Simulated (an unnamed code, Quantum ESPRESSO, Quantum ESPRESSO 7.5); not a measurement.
## 1T-CdCl2, 1 layer: biaxial strain by an ASE script

Aim: band edges, gap and stiffness of 1T-CdCl2, 1 layer under biaxial strain.

Program: Quantum ESPRESSO 7.5. Level of theory: plane-wave DFT, PBE, GBRV ultrasoft pseudopotentials (geometry by the unnamed code with PAW datasets; geometry under PBE). Results are calculated unless marked as measured.

## Step 1: The starting structure

The cell holds 3 atoms: 2 Cl and 1 Cd. Cell: a = 3.910 Å, b = 3.910 Å, c = 16.789 Å, α = 90.0°, β = 90.0°, γ = 120.0°. It derives from CdCl2. Vacuum lies along c.

## Step 2: Geometry from the unnamed code

The geometry comes first, from a plane-wave PAW code, so that the later runs on this slab share one structure.

Contents of input.yaml:

```yaml
crystal:
  lattice:
    - [3.91, 0.0, 0.0]
    - [-1.955, 3.3861593288, 0.0]
    - [0.0, 0.0, 16.788854382]
  atoms:
    - { symbol: Cl, position: [0.6666666667, 0.3333333333, 0.446724942] }
    - { symbol: Cd, position: [0.0, 0.0, 0.5] }
    - { symbol: Cl, position: [0.3333333333, 0.6666666667, 0.553275058] }
kpoints:
  mp_grid: { grid: [12, 12, 1] }
hamiltonian:
  xc: pbe
scf:
  occupations: { method: fermi_dirac, width: 0.05 }
  convergence: { dr2_threshold: 1.0e-08 }
efield:
  axis: 3
  dipole_correction: true
  ramp_position: 0.97
  ramp_width: 0.04
relax:
  f_tol: 0.01
  cell: { fix: [c, alpha, beta] }
output:
  write_potential: true
  write_density: true
  volumetric_format: npy
```

The run is started by

```console
> dft run input.yaml --threads 2 --pin off --max-ram 4096MiB --backend cpu --events-out ev --progress --plain --runs-dir out
```

Numbers of over 12 decimals in the logs are rounded to 6 here.

Log:

```text
Warning: relax.cell: scf.convergence.dr2_threshold = 1e-8 eV is looser than the 3e-10 eV advised for a relaxation that steers and ends on the stress (1e-10 eV for each atom of the cell: 3). What an SCF threshold leaves in a stress goes as its square root, and in the free energy as the threshold itself, and one threshold admits the most on a small cell: [figures from the program's tests cut] Set scf.convergence.dr2_threshold to 3e-10 eV or tighter. The threshold is an SCF's pass mark: one that does not reach it within its budget of iterations ends unconverged, or closes short of it on a stop that the run arms, and scf.convergence.dr2_threshold's page says what that costs each kind of run
Engine: dft, x86_64-unknown-linux-gnu
Pseudopotentials: kind: paw
Pseudopotential: Cl, paw, valence charge 7, recommended cutoff 420 eV (normal), Cl.paw
Pseudopotential: Cd, paw, valence charge 20, recommended cutoff 420 eV (normal), Cd.paw
Functional definition: PBE
  parameter kappa = 0.804
  parameter beta = 0.066725
  exchange = pbe_x(kappa = kappa, mu = beta*pi^2/3)
  correlation = pbe_c(beta = beta)
Crystal: 3 atoms, lattice volume = 222.282 Å³
Basis set: ecut = 420 eV, 4389 PW (Γ), exchange–correlation on 54×54×240 points (8 copies of the dense FFT grid, shifted against one another)
Bands: 21, of which v1, the nominal top of the filled ones, is band 17 counted from 1 (16 counted from 0)
Symmetry: 6 space group operations
k-points: 19 of 144 (time reversal used)
Non-local potential: Cl, projectors of the file, l = 0: 2, l = 1: 2, l = 2: 2
Non-local potential: Cd, projectors of the file, l = 0: 3, l = 1: 2, l = 2: 2, l = 3: 1
PAW form: soft (Blöchl's): semilocal exchange-correlation on the pseudo side does not see the compensation charge
PAW one-centre angular grid: Cl, 110 points (default); XC on 64 Gauss nodes
PAW one-centre angular grid: Cd, 590 points (default); XC on 64 Gauss nodes
Initial density: superposition of atomic densities (neutral atoms: chi_scale 0, normalization atom), corrected by the library's trained network
Initial wavefunctions: pseudopotential atomic-orbital guess
Functional: x = pbe(κ = 0.804, μ = 0.219515), c = pbe(β = 0.066725)
SCF iter   1: F=—  HF=-10414.783543 eV  |F-HF|=—  |Δ(HF+E_count)|=         —  Δρ=9.73e-4  dr2=1.59e-3  ethr=1.77e-3  p=0.001 e·Å  D=4.21e-4 V/Å  ΔV_dip=-0.01 eV  dr2_dipole=2.20e-7  V_vac-E_F(+/−)=4.84/4.85 eV  ⟨swp⟩=8.7  Hψ=2356  notcnv=0
efield: sawtooth ramp at fractional position 0.9700 (set: `efield.ramp_position`, or a place that a band, a saddle search or an elastic batch's reference lends), width 0.0400; the density the first Hamiltonian is built on has a dipole p = 0.001 e·Å; the dipole correction subtracts the counter field D = 4.21e-4 V/Å, which shifts the + side's vacuum level by -0.01 eV against the − side's; the planar-averaged density in the ramp window peaks in size at 3.5e-5 e/Å³
preconditioner: auto → Resta (q_TF=auto, 1.995 Å⁻¹)  ε∞=2.0  [insulator: Δε(μ)=3.916 eV  Ē_g=12.923 eV  σ=0.050 eV  W_gap=1.00  n_scr=28 (ndim 8)  ℏωp=12.7 eV  f_vac=0.708  D(μ)=0.00/eV (n_scr^D=0)  ε∞_Penn≈2.0  vacuum switching on, ρ_ref=1.2e-2 e/Å³]
SCF iter   2: F=—  HF=-10414.785909 eV  |F-HF|=—  |Δ(HF+E_count)|=   2.37e-3  Δρ=4.44e-4  dr2=3.64e-4  ethr=4.67e-6  p=0.000 e·Å  D=1.62e-4 V/Å  ΔV_dip=-0.00 eV  dr2_dipole=1.37e-8  V_vac-E_F(+/−)=4.82/4.82 eV  ⟨swp⟩=3.1  Hψ=1068  notcnv=0
SCF iter   3: F=—  HF=-10414.786073 eV  |F-HF|=—  |Δ(HF+E_count)|=   1.64e-4  Δρ=2.02e-4  dr2=5.80e-5  ethr=1.07e-6  p=0.000 e·Å  D=6.90e-5 V/Å  ΔV_dip=-0.00 eV  dr2_dipole=1.76e-9  V_vac-E_F(+/−)=4.80/4.81 eV  ⟨swp⟩=2.4  Hψ=626  notcnv=0
SCF iter   4: F=—  HF=-10414.786208 eV  |F-HF|=—  |Δ(HF+E_count)|=   1.35e-4  Δρ=9.60e-5  dr2=1.41e-5  ethr=1.70e-7  p=0.000 e·Å  D=3.81e-5 V/Å  ΔV_dip=-0.00 eV  dr2_dipole=2.67e-9  V_vac-E_F(+/−)=4.80/4.80 eV  ⟨swp⟩=2.5  Hψ=693  notcnv=0
SCF iter   5: F=—  HF=-10414.786248 eV  |F-HF|=—  |Δ(HF+E_count)|=   4.06e-5  Δρ=2.86e-5  dr2=1.53e-6  ethr=4.15e-8  p=0.000 e·Å  D=1.64e-6 V/Å  ΔV_dip=-0.00 eV  dr2_dipole=3.34e-11  V_vac-E_F(+/−)=4.79/4.79 eV  ⟨swp⟩=2.4  Hψ=702  notcnv=0
SCF iter   6: F=—  HF=-10414.786285 eV  |F-HF|=—  |Δ(HF+E_count)|=   3.61e-5  Δρ=9.74e-6  dr2=2.50e-7  ethr=4.49e-9  p=0.000 e·Å  D=4.28e-6 V/Å  ΔV_dip=-0.00 eV  dr2_dipole=2.45e-10  V_vac-E_F(+/−)=4.79/4.79 eV  ⟨swp⟩=2.1  Hψ=563  notcnv=0
SCF iter   7: F=—  HF=-10414.786285 eV  |F-HF|=—  |Δ(HF+E_count)|=   2.49e-8  Δρ=2.36e-6  dr2=1.69e-8  ethr=7.37e-10  p=-0.000 e·Å  D=-8.85e-6 V/Å  ΔV_dip=0.00 eV  dr2_dipole=9.40e-10  V_vac-E_F(+/−)=4.79/4.79 eV  ⟨swp⟩=2.2  Hψ=637  notcnv=0
SCF iter   8: F=-10414.786285 eV  HF=-10414.786285 eV  |F-HF|=6.38e-10  |Δ(HF+E_count)|=   5.18e-9  Δρ=3.86e-7  dr2=4.48e-10  ethr=2.94e-11  p=0.000 e·Å  D=1.29e-6 V/Å  ΔV_dip=-0.00 eV  dr2_dipole=3.42e-11  V_vac-E_F(+/−)=4.79/4.79 eV  ⟨swp⟩=9.1  Hψ=2720  notcnv=0
SCF 1 converged in 8 iterations: F = -10414.786285 eV  dr2 = 4.48e-10
  greatest PAW one-centre occupation: 1.000 electrons in one spin orbital (limit 2), on the Cd atom at site 1 (counted from 0), in its partial waves of l = 0
relax step   1: F+E_penalty+E_count = -10414.78628455 eV  Δ(F+E_penalty+E_count) = +0.000e0 eV  max|allowed force component| = 3.977e0 eV/Å  Δτ_max = 0.0000 Å  P = +7.357 GPa  Ω = 222.282 Å³  fix = [c, alpha, beta]  reactions: c +5.129 GPa  (8 SCF iters, accepted)
Crystal: 3 atoms, lattice volume = 228.535 Å³
Basis set: ecut = 420 eV, 4473 PW (Γ), exchange–correlation on 54×54×240 points (8 copies of the dense FFT grid, shifted against one another)
Initial density: handed on by an earlier stage of this run
Initial wavefunctions: those handed on with the density
iter 1 solved again at ethr=1.43e-4 eV; its pass at ethr=3.10e-3 eV (dr2=4.85e-2 eV) is discarded
SCF iter   1: F=—  HF=-10416.171858 eV  |F-HF|=—  |Δ(HF+E_count)|=         —  Δρ=4.56e-3  dr2=4.96e-2  ethr=1.43e-4  p=0.000 e·Å  D=2.11e-6 V/Å  ΔV_dip=-0.00 eV  dr2_dipole=4.01e-11  V_vac-E_F(+/−)=5.19/5.19 eV  ⟨swp⟩=1.9  Hψ=2642  notcnv=0
efield: sawtooth ramp at fractional position 0.9700 (set: `efield.ramp_position`, or a place that a band, a saddle search or an elastic batch's reference lends), width 0.0400; the density the first Hamiltonian is built on has a dipole p = 0.000 e·Å; the dipole correction subtracts the counter field D = 2.11e-6 V/Å, which shifts the + side's vacuum level by -0.00 eV against the − side's; the planar-averaged density in the ramp window peaks in size at 3.6e-7 e/Å³
[...]
relax step   4: F+E_penalty+E_count = -10416.75044672 eV  Δ(F+E_penalty+E_count) = -7.908e-2 eV  max|allowed force component| = 2.486e-1 eV/Å  Δτ_max = 0.1904 Å  P = -0.472 GPa  Ω = 223.790 Å³  energy of the carried Pulay correction = -9.740e-5 eV  fix = [c, alpha, beta]  reactions: c -0.523 GPa  (7 SCF iters, accepted)
[...]
relax step   5: F+E_penalty+E_count = -10416.76244505 eV  Δ(F+E_penalty+E_count) = -1.200e-2 eV  max|allowed force component| = 2.208e-2 eV/Å  Δτ_max = 0.0428 Å  P = -0.098 GPa  Ω = 223.622 Å³  energy of the carried Pulay correction = -8.654e-5 eV  fix = [c, alpha, beta]  reactions: c -0.044 GPa  (6 SCF iters, accepted)
[...]
relax step   6: F+E_penalty+E_count = -10416.76299390 eV  Δ(F+E_penalty+E_count) = -5.488e-4 eV  max|allowed force component| = 2.242e-3 eV/Å  Δτ_max = 0.0004 Å  P = -0.028 GPa  Ω = 222.713 Å³  energy of the carried Pulay correction = -2.788e-5 eV  fix = [c, alpha, beta]  reactions: c +0.006 GPa  (5 SCF iters, accepted)
Initial wavefunctions: pseudopotential atomic-orbital guess (no wavefunctions were taken with the density)
iter 1 solved again at ethr=2.33e-6 eV; its pass at ethr=3.10e-3 eV (dr2=7.91e-4 eV) is discarded
SCF iter   1: F=—  HF=-10416.762974 eV  |F-HF|=—  |Δ(HF+E_count)|=         —  Δρ=3.67e-6  dr2=7.54e-9  ethr=2.33e-6  p=0.000 e·Å  D=3.43e-8 V/Å  ΔV_dip=-0.00 eV  dr2_dipole=7.57e-14  V_vac-E_F(+/−)=6.01/6.01 eV  ⟨swp⟩=3.2  Hψ=3245  notcnv=0
efield: sawtooth ramp at fractional position 0.9700 (set: `efield.ramp_position`, or a place that a band, a saddle search or an elastic batch's reference lends), width 0.0400; the density the first Hamiltonian is built on has a dipole p = 0.000 e·Å; the dipole correction subtracts the counter field D = 3.43e-8 V/Å, which shifts the + side's vacuum level by -0.00 eV against the − side's; the planar-averaged density in the ramp window peaks in size at 7.7e-8 e/Å³
eigensolver tolerance schedule: the retry pair's looser diagonalisation over-reported the residual by 104986.32 of it (diagonalisation noise at an unbounded share of the residual, at the tolerance the schedule requests for it); recorded, not acted on — ethr = c·dr2/N_el stays at c = 1.0e-1
preconditioner: auto → Resta (q_TF=auto, 1.995 Å⁻¹)  ε∞=2.1  [insulator: Δε(μ)=3.896 eV  Ē_g=12.361 eV  σ=0.050 eV  W_gap=1.00  n_scr=28 (ndim 8)  ℏωp=12.7 eV  f_vac=0.655  D(μ)=0.00/eV (n_scr^D=0)  ε∞_Penn≈2.1  vacuum switching on, ρ_ref=1.1e-2 e/Å³]
SCF iter   2: F=—  HF=-10416.763017 eV  |F-HF|=—  |Δ(HF+E_count)|=   4.32e-5  Δρ=1.91e-6  dr2=4.86e-9  ethr=2.22e-11  p=-0.000 e·Å  D=-6.49e-8 V/Å  ΔV_dip=0.00 eV  dr2_dipole=2.54e-15  V_vac-E_F(+/−)=6.01/6.01 eV  ⟨swp⟩=15.3  Hψ=3527  notcnv=0
iter 3 met the thresholds in force, and the SCF goes on: an eigenvalue changes by 7.18 meV, over its tolerance of 3.16 meV (output.eigenvalues, Limitations)
SCF iter   3: F=-10416.763021 eV  HF=-10416.763018 eV  |F-HF|=2.20e-6  |Δ(HF+E_count)|=   1.53e-6  Δρ=1.24e-6  dr2=8.95e-10  ethr=1.43e-11  p=-0.000 e·Å  D=-4.95e-8 V/Å  ΔV_dip=0.00 eV  dr2_dipole=1.60e-15  V_vac-E_F(+/−)=6.01/6.01 eV  ⟨swp⟩=7.2  Hψ=2459  notcnv=0
SCF iter   4: F=-10416.763021 eV  HF=-10416.763020 eV  |F-HF|=4.83e-8  |Δ(HF+E_count)|=   2.15e-6  Δρ=1.56e-7  dr2=4.91e-11  ethr=2.63e-12  p=-0.000 e·Å  D=-3.90e-9 V/Å  ΔV_dip=0.00 eV  dr2_dipole=2.80e-16  V_vac-E_F(+/−)=6.01/6.01 eV  ⟨swp⟩=7.7  Hψ=2608  notcnv=0
SCF 7 converged in 4 iterations: F = -10416.763021 eV  dr2 = 4.91e-11
relax step   7: F+E_penalty+E_count = -10416.76302054 eV  Δ(F+E_penalty+E_count) = -2.664e-5 eV  max|allowed force component| = 2.239e-3 eV/Å  Δτ_max = 0.0000 Å  P = -0.029 GPa  Ω = 222.713 Å³  fix = [c, alpha, beta]  reactions: c +0.005 GPa  stress off target by 4.62e-2 GPa on what of the cell is left free  SCF on the basis re-selected at this cell (its energy is not comparable with the rows above)  (4 SCF iters)
basis re-selected at this cell: Δ(F+E_penalty+E_count) = -2.664e-5 eV, ΔP = -0.002 GPa vs the last step (what re-selecting the basis moved, of the pressure what is left beyond the Pulay correction that the steps carried, after the strain that the cell walked since its last selection, with what the two solves' SCF thresholds leave and, on support functions, any second-order correction that the steps lacked; it is no m [...]
WARN: The output density's exchange-correlation potential varies sharply where the density is thin. Do not read a vacuum level from v_tot or v_xc, or from such a field of the output density. On a cell that repeats whose density bears no net charge and no dipole along the vacuum's axis use v_es (v_loc + v_h of the components); under efield.dipole_correction with no amplitude use v_es + v_field, which holds any externa [...]
SCF converged after 4 iterations
an eigenvalue changed by more than its tolerance at an iteration that met the thresholds in force, so the SCF went on 1 time: the last check found none over its tolerance
Free energy (F): -10416.763021 eV
Harris-Foulkes:  -10416.763020 eV  (|F-HF|=4.83e-8)
Internal energy: -10416.763021 eV  (E = F + TS)
E sigma→0 (E₀):  -10416.763021 eV
Fermi energy:    -2.066074 eV
Dipole field:    D = -0.000000 V/Å  (p = -0.000000 e·Å, saw-weighted, corrected)
Work function:   Φ+ = 6.0147 eV   Φ− = 6.0147 eV
Levels:          The Fermi level and band energies are counted from a zero that moves with the ramp; work functions are not
--- Per-component energies (eV) ---
  E_band       = -832.309136
  E_kinetic    = 825.432433
  E_local      = -17700.297139  (includes V_loc(G=0)·N_el)
  E_nonlocal   = 92.458003
  E_hartree    = 8475.292445
  E_xc         = -389.484731
  E_vxc        = -463.635902  (∫ρ·V_xc dr)
  E_paw        = -5403.689450  (= ΣΔE_a)
  E_vpaw       = -536.852043  (= ΣTr[D̂ρ^β])
  E_aug_tail   = 0.000192  (compensation charges beyond the density's cutoff)
  E_efield     = 0.000000  (sawtooth field / dipole correction)
  E_vefield    = 0.000000  (∫n·V_field dr)
  E_ewald      = 3683.525227
  E_smearing   = -0.000000  (= −TS)
  E_closure    = -0.000000  (closes the sum)
  Σ components = -10416.763021   (vs F -10416.763021, Δ=0.00e0)
--- Forces (eV/Å), atoms counted from 1 ---
  atom   1  Cl    -0.00000000    -0.00000000    -0.00223925
  atom   2  Cd     0.00000000     0.00000000     0.00000027
  atom   3  Cl     0.00000000     0.00000000     0.00223897
  max |Σ_I F_I| component: 1.67e-8 eV/Å
--- Stress (GPa, compression-positive) ---
       -0.046197       0.000000      -0.000000
        0.000000      -0.046197      -0.000000
       -0.000000      -0.000000       0.004569
  P = ⅓ Tr σ = -0.0293 GPa (-0.293 kbar)
--- Band table (eV; the first three rows and the last of 19) ---
  k-point 0: bands = [... 13 lower, -4.6119, -4.6090, -4.1059, -4.1059, -0.2097, 2.1372, 3.6375, 3.7801]
  k-point 1: bands = [... 13 lower, -4.6667, -4.5815, -4.2379, -4.1096, -0.0302, 2.3578, 3.6741, 3.8589]
  k-point 2: bands = [... 13 lower, -4.8160, -4.5728, -4.4888, -4.1173, 0.3754, 2.8502, 3.7218, 4.0942]
  k-point 18: bands = [... 13 lower, -5.9679, -5.6239, -4.3083, -4.3083, 1.2008, 4.5519, 4.5519, 5.4879]
--- Relaxed structure (6 steps of the walk, 6 accepted, 1 SCFs on fresh bases) ---
  F+E_penalty+E_count = -10416.76302054 eV   max|allowed force component| = 2.239e-3 eV/Å   (the final SCF, on the basis selected at the relaxed cell)
  cell:  # Å, volume = 222.7129 Å³
    - [3.913784, 0.0, 0]
    - [-1.956892, 3.389436, 0]
    - [0, 0, 16.788854382]
  atoms:
    - { symbol: Cl, position: [0.666667, 0.333333, 0.414743] }
    - { symbol: Cd, position: [0, 0, 0.500000] }
    - { symbol: Cl, position: [0.333333, 0.666667, 0.585257] }
```

Wall time 11 s (2 threads of AMD EPYC 9R45, shared host); peak memory 0.5 GiB.

The steps of the relaxation:

```tsv
step	energy less that of the first step (eV)	largest force component (eV/Å)	pressure (GPa)	volume (Å³)
1	0.0000	3.9774	7.36	222.28
2	-1.3715	2.0032	3.19	228.54
3	-1.8851	0.7072	0.96	227.96
4	-1.9642	0.2486	-0.47	223.79
5	-1.9762	0.0221	-0.10	223.62
6	-1.9767	0.0022	-0.03	222.71
7*	-1.9767	0.0022	-0.03	222.71
```

Relaxation steps marked * repeat the geometry before them on a plane-wave basis chosen anew for their cell, so energy and pressure can jump there.

```tsv
cell as run	before	after	change
a (Å)	3.910	3.914	+0.1 %
b (Å)	3.910	3.914	+0.1 %
```

The atoms that moved most (Å, along periodic axes as changes of fractional coordinates times the final cell, across vacuum about the mean position):

```tsv
atom	dx	dy	dz	length
Cl3	0.000	0.000	0.537	0.537
Cl1	0.000	0.000	-0.537	0.537
```

Final coordinates:

```xyz
3
Lattice="3.9138 0.0000 0.0000 -1.9569 3.3894 0.0000 0.0000 0.0000 16.7889" Properties=species:S:1:pos:R:3
Cl    1.9569    1.1298    6.9631
Cd    0.0000    0.0000    8.3944
Cl    0.0000    2.2596    9.8258
```

Numbers from this step:

- free energy: -10416.7630 eV
- Fermi energy: -2.066 eV
- gap by band count: 3.896 eV
- symmetry operations: 6
- dipole along the normal: -3.10e-8 e·Å
- vacuum level at the upper face over a Fermi level inside the gap: 6.015 eV
- vacuum level at the lower face over a Fermi level inside the gap: 6.015 eV

(Part 1 of 2 ends here.)

[Logs are printed without paths, hosts, clocks, repeated set-up lines and the standing remarks that a program may print on its own settings, such as how far it seeks lower states.]

[Hosts, paths, dates, database ids (printed as entryN), source tags and the programs' standing remarks are cut or masked in the printed files.]

[Maps of the electrostatic potential energy from the unnamed code leave out the sawtooth potential of an applied field or a dipole correction, so their vacuum need not be flat; planar profiles and work functions include it.]
